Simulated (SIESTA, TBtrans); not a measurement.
# Green-function transport: 13 atomic layers of ZnSe(001), Se-terminated, between Fe(100) leads (relaxed at zero bias, lead layers held), part 3 of 4

A study of how the conductance of 13 atomic layers of ZnSe(001), Se-terminated, between Fe(100) leads (relaxed at zero bias, lead layers held) changes with the level of theory. The current runs along the third cell vector; the first and last atoms are layers of the leads.

SIESTA 5.4.2 and TBtrans 5.4.2; PBE, numerical atomic orbitals (DZP), PseudoDojo norm-conserving files converted to PSML; other levels are named step by step (the session's first sound run).

So far. Step 3 (The electrode): SIESTA lists orbital radii in bohr. The longest on the lead's atoms, 6.58 bohr, is 3.48 Å, so two such orbitals overlap up to 6.96 Å; the nearest atoms of layers two apart are 10.11 Å apart. The projectors of the pseudopotentials let the Hamiltonian reach a little farther than the overlap. Step 4 (The junction at zero bias, case PBE, DZP, periodic): This run is periodic; the leads' self-energies come in only at the next step.

## 5. T(E) at 0 V, case PBE, DZP, periodic

This step: PBE, numerical atomic orbitals (DZP), PseudoDojo norm-conserving files converted to PSML; Hamiltonian of the periodic cell between leads' self-energies (TBtrans 5.4.2).

With the Hamiltonian fixed, the transmission follows on an energy grid along the real axis; no further self-consistency is needed.

Contents of TBT.fdf:

```
TS.Voltage 0 eV
TBT.HS DEV.TSHS
%block TBT.k
  8 0 0 0.0
  0 8 0 0.0
  0 0 1 0.0
%endblock TBT.k
%block TBT.Contour.line
  from -1.02 eV to 1.02 eV
  delta 0.04 eV
  method mid-rule
%endblock TBT.Contour.line
TBT.T.Bulk true
TBT.DOS.Gf true
TBT.T.Eig 3
TBT.Elecs.Eta 0.0001 eV
%include DEV.fdf
```

Launch:

```sh
> OMP_NUM_THREADS=1 mpirun -n 4 tbtrans TBT.fdf > periodic.tbt0.out
```

Log:

```text
[set-up: chosen lines alone; mixer, timer, moment and ruler lines and repeats of a warning are left out throughout]
                           *  WELCOME TO TBtrans  *
reinit: Reading from file TBT.fdf
reinit: System Label: DEV
tbt: Number of transport k-points = 34
tbt: Electronic temperature (reference)             =  300.0000 K
tbt: No applied bias
tbt:           >> Electrodes <<
tbt: >> Left
tbt:   Chemical shift                               =    0.000000 eV
tbt:   Electronic temperature                       =  300.000000 K
tbt:   Electrode self-energy imaginary Eta          =  0.1000E-03 eV
tbt: >> Right
tbt:   Chemical shift                               =    0.000000 eV
tbt:   Electronic temperature                       =  300.000000 K
tbt:   Electrode self-energy imaginary Eta          =  0.1000E-03 eV
ts:              >> TBtrans contour <<
 Left principal cell is perfect!
 Right principal cell is perfect!
Region (23): [A]-device
  [ 13 -- 35 ]
  [ 1 -- 12 ]
  [ 13 -- 18 ]
  [ 36 -- 47 ]
  [ 29 -- 35 ]
Region (5): [TRI] device region
tbt: [memory] sum of electrode and sparse: 20.399 MB
tbt: Estimated file size of DEV.TBT_UP.nc: 5.910 MB
[...]
Currents (ensure entire Fermi function window):
Left -> Right, V [V] / I [A]:  0.00000     V /  0.00000     A
Left -> Right, V [V] / P [W]:  0.00000     V /  0.00000     W
[...]
tbt: Estimated file size of DEV.TBT_DN.nc: 5.910 MB
[...]
Currents (ensure entire Fermi function window):
Left -> Right, V [V] / I [A]:  0.00000     V /  0.00000     A
Left -> Right, V [V] / P [W]:  0.00000     V /  0.00000     W
```

Wall time 15 min (4 MPI ranks of Arm Neoverse V2, shared host); peak memory 0.35 GiB.

This step gave:

* transmission of spin up: 0.01810
* transmission of spin down: 1.04e-4
* open channels, spin up: 4.151
* open channels, spin down: 1.904
* conductance: 0.007768 G₀
* conductance per area: 3.76e12 S/m²

Each spin. Transmission against energy, zero at the Fermi level:

| energy (eV) | up | down |
| --- | --- | --- |
| -1.000 | 0.00397 | 1.7e-5 |
| -0.920 | 0.00320 | 3.6e-5 |
| -0.880 | 0.00326 | 4.7e-5 |
| -0.800 | 0.00288 | 1.4e-4 |
| -0.720 | 0.00287 | 9.4e-4 |
| -0.640 | 0.00307 | 2.6e-4 |
| -0.600 | 0.00305 | 1.2e-4 |
| -0.520 | 0.00343 | 4.2e-5 |
| -0.440 | 0.00395 | 2.4e-5 |
| -0.360 | 0.00477 | 2.9e-5 |
| -0.320 | 0.00533 | 3.3e-5 |
| -0.240 | 0.00659 | 6.3e-5 |
| -0.160 | 0.00808 | 4.8e-5 |
| -0.120 | 0.00890 | 8.2e-5 |
| -0.040 | 0.0110 | 7.6e-5 |
| 0.000 | 0.0181 | 1.0e-4 |
| 0.040 | 0.0192 | 1.6e-4 |
| 0.120 | 0.0140 | 3.3e-4 |
| 0.160 | 0.0168 | 4.6e-4 |
| 0.240 | 0.0160 | 0.00115 |
| 0.320 | 0.0182 | 0.00370 |
| 0.360 | 0.0194 | 0.00778 |
| 0.440 | 0.0226 | 0.0444 |
| 0.520 | 0.0281 | 0.0414 |
| 0.600 | 0.0379 | 0.0270 |
| 0.640 | 0.0447 | 0.0114 |
| 0.720 | 0.0606 | 2.1e-4 |
| 0.800 | 0.0742 | 8.9e-4 |
| 0.880 | 0.0806 | 0.00682 |
| 0.920 | 0.0817 | 0.00128 |
| 1.000 | 0.0827 | 0.00203 |

At the mean Fermi level; k in fractions of b1, b2. Transmission by k, spin up:

| k1 | k2 | weight | t |
| --- | --- | --- | --- |
| -0.375 | 0 | 0.03125 | 7.77e-4 |
| -0.25 | 0 | 0.03125 | 4.37e-4 |
| -0.125 | 0 | 0.03125 | 0.01334 |
| 0 | 0 | 0.01562 | 0.7331 |
| 0.5 | 0 | 0.01562 | 7.19e-4 |
| -0.375 | 0.125 | 0.03125 | 4.36e-5 |
| -0.25 | 0.125 | 0.03125 | 3.28e-5 |
| -0.125 | 0.125 | 0.03125 | 7.67e-5 |
| 0 | 0.125 | 0.03125 | 0.01449 |
| 0.125 | 0.125 | 0.03125 | 7.67e-5 |
| 0.25 | 0.125 | 0.03125 | 3.28e-5 |
| 0.375 | 0.125 | 0.03125 | 4.36e-5 |
| 0.5 | 0.125 | 0.03125 | 3.63e-5 |
| -0.375 | 0.25 | 0.03125 | 1.81e-7 |
| -0.25 | 0.25 | 0.03125 | 1.88e-8 |
| -0.125 | 0.25 | 0.03125 | 3.25e-5 |
| 0 | 0.25 | 0.03125 | 4.35e-4 |
| 0.125 | 0.25 | 0.03125 | 3.25e-5 |
| 0.25 | 0.25 | 0.03125 | 1.88e-8 |
| 0.375 | 0.25 | 0.03125 | 1.81e-7 |
| 0.5 | 0.25 | 0.03125 | 9.02e-8 |
| -0.375 | 0.375 | 0.03125 | 1.45e-6 |
| -0.25 | 0.375 | 0.03125 | 1.79e-7 |
| -0.125 | 0.375 | 0.03125 | 4.36e-5 |
| 0 | 0.375 | 0.03125 | 7.52e-4 |
| 0.125 | 0.375 | 0.03125 | 4.36e-5 |
| 0.25 | 0.375 | 0.03125 | 1.79e-7 |
| 0.375 | 0.375 | 0.03125 | 1.45e-6 |
| 0.5 | 0.375 | 0.03125 | 1.17e-6 |
| -0.375 | 0.5 | 0.03125 | 1.18e-6 |
| -0.25 | 0.5 | 0.03125 | 9.45e-8 |
| -0.125 | 0.5 | 0.03125 | 3.70e-5 |
| 0 | 0.5 | 0.01562 | 7.34e-4 |
| 0.5 | 0.5 | 0.01562 | 0.3621 |

Mulliken DOS an atom, spin up over height of the atomic layer and energy from the Fermi level.

Ten even steps from '_' (0.00 states/eV) to '@' (2.49 states/eV), each cell a mean:
```
____________________________________
____________________________________
____________________________________
____________________________________
____________________________________
____________________________________
____________________________________
____________________________________
__________________________________..
..______________________________....
::______________________________..::
::..____________________________::--
::______________________________::--
::..__________________________..::--
--..__________________________..::--
--..__________________________..::--
--..__________________________..----
--..__________________________..----
==..__________________________..----
==..__________________________..==--
++::__________________________::++##
%%::..______________________..::%%@@
```
Columns: height of the atomic layer (Å) from 9.17 to 34.2 (not evenly spaced); rows upwards: energy from the Fermi level (eV) from -1 to 1.

At the mean Fermi level; k in fractions of b1, b2. Transmission by k, spin down:

| k1 | k2 | weight | t |
| --- | --- | --- | --- |
| -0.375 | 0 | 0.03125 | 3.39e-5 |
| -0.25 | 0 | 0.03125 | 6.43e-6 |
| -0.125 | 0 | 0.03125 | 0.001554 |
| 0 | 0 | 0.01562 | 2.00e-6 |
| 0.5 | 0 | 0.01562 | 3.50e-5 |
| -0.375 | 0.125 | 0.03125 | 1.08e-5 |
| -0.25 | 0.125 | 0.03125 | 1.46e-6 |
| -0.125 | 0.125 | 0.03125 | 3.75e-10 |
| 0 | 0.125 | 0.03125 | 0.001526 |
| 0.125 | 0.125 | 0.03125 | 3.75e-10 |
| 0.25 | 0.125 | 0.03125 | 1.46e-6 |
| 0.375 | 0.125 | 0.03125 | 1.08e-5 |
| 0.5 | 0.125 | 0.03125 | 1.93e-6 |
| -0.375 | 0.25 | 0.03125 | 1.39e-7 |
| -0.25 | 0.25 | 0.03125 | 4.86e-10 |
| -0.125 | 0.25 | 0.03125 | 1.60e-6 |
| 0 | 0.25 | 0.03125 | 5.81e-6 |
| 0.125 | 0.25 | 0.03125 | 1.60e-6 |
| 0.25 | 0.25 | 0.03125 | 4.86e-10 |
| 0.375 | 0.25 | 0.03125 | 1.39e-7 |
| 0.5 | 0.25 | 0.03125 | 3.73e-7 |
| -0.375 | 0.375 | 0.03125 | 3.30e-6 |
| -0.25 | 0.375 | 0.03125 | 1.15e-7 |
| -0.125 | 0.375 | 0.03125 | 1.10e-5 |
| 0 | 0.375 | 0.03125 | 3.05e-5 |
| 0.125 | 0.375 | 0.03125 | 1.10e-5 |
| 0.25 | 0.375 | 0.03125 | 1.15e-7 |
| 0.375 | 0.375 | 0.03125 | 3.30e-6 |
| 0.5 | 0.375 | 0.03125 | 2.46e-5 |
| -0.375 | 0.5 | 0.03125 | 2.95e-5 |
| -0.25 | 0.5 | 0.03125 | 3.80e-7 |
| -0.125 | 0.5 | 0.03125 | 1.72e-6 |
| 0 | 0.5 | 0.01562 | 3.41e-5 |
| 0.5 | 0.5 | 0.01562 | 2.74e-5 |

Mulliken DOS an atom, spin down over height of the atomic layer and energy from the Fermi level.

log10 of the mean of each cell in states/eV. Values, 12 rows by 16 columns:
```
-0.4 -0.3 -1.3 -1.4 -1.8 -2.0 -1.9 -2.1 -1.9 -2.0 -1.8 -1.4 -1.3 -0.4 -0.3 -0.3
-0.6 -0.4 -1.5 -1.8 -2.2 -2.4 -2.3 -2.5 -2.3 -2.4 -2.2 -1.8 -1.5 -0.4 -0.6 -0.4
-0.7 -0.3 -1.1 -1.3 -1.7 -1.8 -2.0 -2.0 -2.0 -1.8 -1.7 -1.3 -1.1 -0.4 -0.6 -0.5
-0.7 -0.2 -1.0 -1.1 -1.5 -1.6 -1.7 -1.7 -1.7 -1.6 -1.5 -1.3 -1.1 -0.3 -0.6 -0.6
-0.6 -0.2 -1.1 -1.6 -2.0 -2.3 -2.5 -2.6 -2.5 -2.3 -2.0 -1.6 -1.1 -0.2 -0.4 -0.8
-0.3  0.0 -1.0 -1.4 -1.9 -2.3 -2.7 -2.8 -2.7 -2.3 -1.9 -1.5 -1.0  0.0 -0.3 -0.6
-0.2 -0.2 -1.3 -1.7 -2.1 -2.6 -3.0 -3.1 -3.1 -2.7 -2.2 -1.8 -1.3 -0.2 -0.2 -0.5
-0.3 -0.3 -1.2 -1.7 -2.1 -2.6 -3.0 -3.1 -3.0 -2.6 -2.2 -1.7 -1.2 -0.4 -0.2 -0.3
-0.2 -0.4 -1.3 -1.8 -2.1 -2.7 -3.1 -3.2 -3.2 -2.7 -2.2 -1.8 -1.4 -0.4 -0.2 -0.2
-0.1 -0.2 -1.1 -1.6 -1.9 -2.4 -2.8 -2.9 -2.9 -2.4 -2.0 -1.6 -1.2 -0.2 -0.1  0.0
 0.0 -0.1 -0.8 -1.3 -1.5 -2.0 -2.3 -2.3 -2.4 -2.0 -1.6 -1.3 -0.9 -0.1  0.0  0.0
 0.0 -0.1 -1.2 -1.9 -2.2 -2.8 -3.2 -3.2 -3.3 -2.8 -2.2 -1.9 -1.3 -0.2  0.0  0.1
```
Columns: height of the atomic layer (Å) from 9.17 to 34.2 (not evenly spaced); rows upwards: energy from the Fermi level (eV) from -1 to 1.

Each spin. Table of open channels of the lead by energy, zero at the Fermi level:

| energy (eV) | up | down |
| --- | --- | --- |
| -1.000 | 5.86 | 4.54 |
| -0.920 | 5.67 | 4.90 |
| -0.800 | 5.20 | 5.10 |
| -0.720 | 4.96 | 5.23 |
| -0.600 | 4.90 | 5.10 |
| -0.520 | 4.71 | 3.98 |
| -0.440 | 4.46 | 3.67 |
| -0.320 | 4.28 | 3.04 |
| -0.240 | 4.59 | 2.40 |
| -0.160 | 4.21 | 2.09 |
| -0.040 | 3.96 | 1.90 |
| 0.000 | 4.15 | 1.90 |
| 0.040 | 4.03 | 1.84 |
| 0.160 | 2.86 | 1.47 |
| 0.240 | 2.23 | 1.34 |
| 0.320 | 2.24 | 1.47 |
| 0.440 | 1.95 | 1.66 |
| 0.520 | 2.17 | 1.81 |
| 0.600 | 2.17 | 2.31 |
| 0.720 | 2.17 | 2.31 |
| 0.800 | 2.17 | 2.56 |
| 0.920 | 2.17 | 3.18 |
| 1.000 | 2.17 | 3.99 |

Each spin; device region. Table of density of states by energy, zero at the Fermi level; read off at these points; values in states/eV:

| energy (eV) | up | down |
| --- | --- | --- |
| -1.000 | 20.0 | 9.29 |
| -0.920 | 14.9 | 11.4 |
| -0.800 | 8.46 | 9.99 |
| -0.720 | 8.25 | 11.2 |
| -0.600 | 7.45 | 9.18 |
| -0.520 | 7.57 | 7.74 |
| -0.440 | 6.46 | 5.75 |
| -0.320 | 6.48 | 6.39 |
| -0.240 | 5.97 | 5.65 |
| -0.160 | 5.36 | 6.08 |
| -0.040 | 4.54 | 4.95 |
| 0.000 | 6.96 | 5.78 |
| 0.040 | 4.31 | 5.58 |
| 0.160 | 3.15 | 8.46 |
| 0.240 | 1.92 | 2.94 |
| 0.320 | 2.00 | 3.31 |
| 0.440 | 1.72 | 6.58 |
| 0.520 | 1.83 | 4.48 |
| 0.600 | 1.70 | 4.49 |
| 0.720 | 1.75 | 3.47 |
| 0.800 | 1.77 | 3.89 |
| 0.920 | 1.86 | 4.71 |
| 1.000 | 2.07 | 6.91 |

Eigenchannel transmission against energy, zero at the Fermi level:

| energy (eV) | channel 1 up | channel 2 up | channel 1 down |
| --- | --- | --- | --- |
| -1.000 | 0.00391 | 6.2e-5 | 1.6e-5 |
| -0.960 | 0.00329 | 3.5e-5 | 2.7e-5 |
| -0.880 | 0.00323 | 3.0e-5 | 4.6e-5 |
| -0.840 | 0.00298 | 2.8e-5 | 7.2e-5 |
| -0.800 | 0.00285 | 2.5e-5 | 1.4e-4 |
| -0.720 | 0.00286 | 1.6e-5 | 9.4e-4 |
| -0.680 | 0.00301 | 1.4e-5 | 5.5e-4 |
| -0.640 | 0.00305 | 1.2e-5 | 2.6e-4 |
| -0.560 | 0.00321 | 1.3e-5 | 6.5e-5 |
| -0.520 | 0.00341 | 1.2e-5 | 4.1e-5 |
| -0.440 | 0.00394 | 1.5e-5 | 2.3e-5 |
| -0.400 | 0.00431 | 1.4e-5 | 2.5e-5 |
| -0.360 | 0.00475 | 1.4e-5 | 2.8e-5 |
| -0.280 | 0.00619 | 1.2e-5 | 4.0e-5 |
| -0.240 | 0.00658 | 1.2e-5 | 6.3e-5 |
| -0.200 | 0.00728 | 1.3e-5 | 7.9e-5 |
| -0.120 | 0.00889 | 1.5e-5 | 8.1e-5 |
| -0.080 | 0.00986 | 1.7e-5 | 6.0e-5 |
| -0.040 | 0.0110 | 1.9e-5 | 7.5e-5 |
| 0.000 | 0.0181 | 2.1e-5 | 1.0e-4 |
| 0.040 | 0.0192 | 2.2e-5 | 1.6e-4 |
| 0.080 | 0.0139 | 2.3e-5 | 2.5e-4 |
| 0.120 | 0.0140 | 2.5e-5 | 3.3e-4 |
| 0.200 | 0.0150 | 2.9e-5 | 7.0e-4 |
| 0.240 | 0.0160 | 3.1e-5 | 0.00115 |
| 0.280 | 0.0172 | 3.5e-5 | 0.00225 |
| 0.360 | 0.0193 | 4.3e-5 | 0.00778 |
| 0.400 | 0.0207 | 4.8e-5 | 0.0178 |
| 0.440 | 0.0225 | 5.3e-5 | 0.0444 |
| 0.520 | 0.0281 | 6.8e-5 | 0.0414 |
| 0.560 | 0.0323 | 7.8e-5 | 0.0311 |
| 0.640 | 0.0446 | 1.0e-4 | 0.0114 |
| 0.680 | 0.0524 | 1.2e-4 | 8.9e-4 |
| 0.720 | 0.0605 | 1.4e-4 | 2.1e-4 |
| 0.800 | 0.0740 | 1.9e-4 | 8.9e-4 |
| 0.840 | 0.0780 | 2.3e-4 | 0.00414 |
| 0.880 | 0.0804 | 2.8e-4 | 0.00682 |
| 0.960 | 0.0818 | 4.1e-4 | 6.3e-4 |
| 1.000 | 0.0822 | 5.1e-4 | 0.00202 |

The conductance is 0.00777 G0. That is a thermal mean; T at the Fermi level itself gives 0.00910 G0, and T(E) is not smooth near it. At the Fermi level one eigenchannel carries it, with T = 0.018 (means over the transverse mesh). A single transverse k-point gives 63 % of T at the Fermi level, so the value hangs on the mesh. By hand: With G0 = 2e²/h = 77.48 µS, G = 0.00777 × 77.48 µS = 0.602 µS, a resistance of 1.66 MΩ a cell. Per area that is a resistance of 0.266 Ω µm². The largest transmission for spin up lies at normal incidence, 0.73. The largest transmission for spin down lies at k = (-0.12, 0.00), 0.0016.

## 6. Self-consistent junction, 0 V, case basis SZP

This step: PBE, numerical atomic orbitals (SZP), PseudoDojo norm-conserving files converted to PSML; periodic run of the junction (SIESTA 5.4.2).

Changed here: basis SZP. A smaller basis is cheaper as a rule and a larger one more complete; the conductance shows what that is worth. The electrode was run again at this level first.

Contents of DEV.fdf:

```
SystemLabel DEV
NumberOfAtoms 47
NumberOfSpecies 3
%block ChemicalSpeciesLabel
  1 26 Fe
  2 34 Se
  3 30 Zn
%endblock ChemicalSpeciesLabel
LatticeConstant 1.0 Ang
%block LatticeVectors
  4.002224 0.000000 0.000000
  0.000000 4.002224 0.000000
  0.000000 0.000000 43.395970
%endblock LatticeVectors
AtomicCoordinatesFormat Ang
%block AtomicCoordinatesAndAtomicSpecies
  0.000000 0.000000 0.707500 1
  2.001112 2.001112 0.707500 1
  2.001112 0.000000 2.122500 1
  0.000000 2.001112 2.122500 1
  0.000000 0.000000 3.537500 1
  2.001112 2.001112 3.537500 1
  2.001112 0.000000 4.952500 1
  0.000000 2.001112 4.952500 1
  0.000000 0.000000 6.367500 1
  2.001112 2.001112 6.367500 1
  2.001112 0.000000 7.782500 1
  0.000000 2.001112 7.782500 1
  0.000000 -0.000000 9.164517 1
  2.001112 2.001112 9.175760 1
  2.001112 -0.000000 10.555820 1
  0.000000 2.001112 10.638777 1
  -0.000000 0.000000 12.291236 2
  2.001112 0.000000 13.798275 3
  2.001112 2.001112 15.202156 2
  0.000000 2.001112 16.648516 3
  0.000000 -0.000000 18.084994 2
  2.001112 -0.000000 19.537613 3
  2.001112 2.001112 20.988312 2
  0.000000 2.001112 22.439141 3
  -0.000000 0.000000 23.896496 2
  2.001112 0.000000 25.336704 3
  2.001112 2.001112 26.780893 2
  0.000000 2.001112 28.185677 3
  0.000000 0.000000 29.692102 2
  2.001112 -0.000000 31.352250 1
  -0.000000 2.001112 31.435425 1
  -0.000000 0.000000 32.829459 1
  2.001112 2.001112 32.822706 1
  2.001112 -0.000000 34.217746 1
  0.000000 2.001112 34.218753 1
  0.000000 0.000000 35.613470 1
  2.001112 2.001112 35.613470 1
  2.001112 0.000000 37.028470 1
  0.000000 2.001112 37.028470 1
  0.000000 0.000000 38.443470 1
  2.001112 2.001112 38.443470 1
  2.001112 0.000000 39.858470 1
  0.000000 2.001112 39.858470 1
  0.000000 0.000000 41.273470 1
  2.001112 2.001112 41.273470 1
  2.001112 0.000000 42.688470 1
  0.000000 2.001112 42.688470 1
%endblock AtomicCoordinatesAndAtomicSpecies
%block DM.InitSpin
  1 2.50
  2 2.50
  3 2.50
  4 2.50
  5 2.50
  6 2.50
  7 2.50
  8 2.50
  9 2.50
  10 2.50
  11 2.50
  12 2.50
  13 2.50
  14 2.50
  15 2.50
  16 2.50
  30 2.50
  31 2.50
  32 2.50
  33 2.50
  34 2.50
  35 2.50
  36 2.50
  37 2.50
  38 2.50
  39 2.50
  40 2.50
  41 2.50
  42 2.50
  43 2.50
  44 2.50
  45 2.50
  46 2.50
  47 2.50
%endblock DM.InitSpin
XC.Functional GGA
XC.Authors PBE
PAO.BasisSize SZP
PAO.EnergyShift 0.01 Ry
PAO.SplitNorm 0.15
Mesh.Cutoff 300 Ry
ElectronicTemperature 300 K
Spin polarized
MaxSCFIterations 200
SCF.MustConverge true
SCF.DM.Tolerance 0.0001
SCF.H.Tolerance 0.001 eV
SCF.Mixer.Method Pulay
SCF.Mixer.Weight 0.05
SCF.Mixer.History 10
WriteMullikenPop 1
%block kgrid.MonkhorstPack
  6 0 0 0.0
  0 6 0 0.0
  0 0 2 0.0
%endblock kgrid.MonkhorstPack
%block TS.Elecs
  Left
  Right
%endblock TS.Elecs
%block TS.Elec.Left
  HS ELEC.TSHS
  DM-init bulk
  chemical-potential Left
  semi-inf-direction -A3
  electrode-position 1
  bulk true
  Eta 0.0001 eV
  Out-of-core true
  tbt.Out-of-core false
%endblock TS.Elec.Left
%block TS.Elec.Right
  HS ELEC.TSHS
  DM-init bulk
  chemical-potential Right
  semi-inf-direction +A3
  electrode-position end -1
  bulk true
  Eta 0.0001 eV
  Out-of-core true
  tbt.Out-of-core false
%endblock TS.Elec.Right
%block TS.ChemPots
  Left
  Right
%endblock TS.ChemPots
%block TS.ChemPot.Left
  mu V/2
  contour.eq
    begin
      C-Left
      T-Left
    end
%endblock TS.ChemPot.Left
%block TS.Contour.C-Left
  part circle
  from -150.0 eV + V/2 to -10 kT + V/2
  points 40
  method g-legendre
%endblock TS.Contour.C-Left
%block TS.Contour.T-Left
  part tail
  from prev to inf
  points 10
  method g-fermi
%endblock TS.Contour.T-Left
%block TS.ChemPot.Right
  mu -V/2
  contour.eq
    begin
      C-Right
      T-Right
    end
%endblock TS.ChemPot.Right
%block TS.Contour.C-Right
  part circle
  from -150.0 eV - V/2 to -10 kT - V/2
  points 40
  method g-legendre
%endblock TS.Contour.C-Right
%block TS.Contour.T-Right
  part tail
  from prev to inf
  points 10
  method g-fermi
%endblock TS.Contour.T-Right
TS.Elecs.Neglect.Principal true
TS.Contours.Eq.Pole 2.5 eV
%block TS.Contours.nEq
  neq
%endblock TS.Contours.nEq
%block TS.Contour.nEq.neq
  part line
  from -|V|/2 - 5 kT to |V|/2 + 5 kT
  delta 0.02 eV
  method mid-rule
%endblock TS.Contour.nEq.neq
Diag.ParallelOverK true
SaveElectrostaticPotential true
DM.UseSaveDM true
SolutionMethod diagon
TS.HS.Save true
```

Launch:

```sh
> OMP_NUM_THREADS=1 mpirun -n 4 siesta DEV.fdf > szp.scf0.out
```

Log:

```text
[...]
initatomlists: Number of atoms, orbitals, and projectors:     47   618   846
siesta: k-grid: Number of k-points = 46
Attempting to read DM from file... Failed...
InitMesh: MESH = 48 x 48 x 480 = 1105920
[...]
iscf     Eharris(eV)        E_KS(eV)     FreeEng(eV)     dDmax    Ef(eV) dHmax(eV)
[...]
scf:   63  -173109.866846  -173109.866844  -173109.951556  0.000017 -2.775942  0.001356
   scf:   64  -173109.866843  -173109.866844  -173109.951556  0.000011 -2.775971  0.001521
   scf:   65  -173109.866865  -173109.866854  -173109.951557  0.000078 -2.775957  0.001468
   scf:   66  -173109.866869  -173109.866861  -173109.951558  0.000059 -2.775937  0.000988
[...]
SCF Convergence by DM+H criterion
max |DM_out - DM_in|         :     0.0000587462
max |H_out - H_in|      (eV) :     0.0009875243
SCF cycle converged after 66 iterations
siesta:         Total = -173109.866861
siesta:         Fermi =      -2.775937
Job completed
```

Wall time 26 min (4 MPI ranks); peak memory 1.5 GiB.

This step gave:

```yaml
free_energy: -173109.9516 eV
fermi_energy: -2.776 eV
orbitals: 618
```

Mulliken moment by element, in μB:

| element | atoms | mean | spread (r.m.s.) | least | largest |
| --- | --- | --- | --- | --- | --- |
| Fe | 34 | 2.26 | 0.25 | 2.10 | 2.96 |
| Se | 7 | 0.01 | 0.01 | 0.00 | 0.04 |
| Zn | 6 | 0.01 | 0.01 | 0.00 | 0.03 |

The atoms farthest from the mean of their element:

| atom | x, y, z (Å) | Mulliken moment (μB) |
| --- | --- | --- |
| Fe30 | 2.00, 0.00, 31.35 | 2.96 |
| Fe16 | 0.00, 2.00, 10.64 | 2.95 |
| Fe31 | 0.00, 2.00, 31.44 | 2.91 |
| Fe15 | 2.00, 0.00, 10.56 | 2.90 |
| Fe3 | 2.00, 0.00, 2.12 | 2.10 |
| Fe43 | 0.00, 2.00, 39.86 | 2.11 |
| Fe37 | 2.00, 2.00, 35.61 | 2.11 |
| Fe4 | 0.00, 2.00, 2.12 | 2.12 |

The largest force on an atom between the electrode layers is 0.60 eV/Å.

(Part 3 of 4 ends here.)

[Logs are printed without paths, hosts, clocks, repeated set-up lines and the standing remarks that a program may print on its own settings, such as how far it seeks lower states.]

[Hosts, paths, dates, database ids (printed as entryN), source tags and the programs' standing remarks are cut or masked in the printed files.]

[The hand estimate by Mott's formula is printed only where it lies within 25 % of the full integral.]
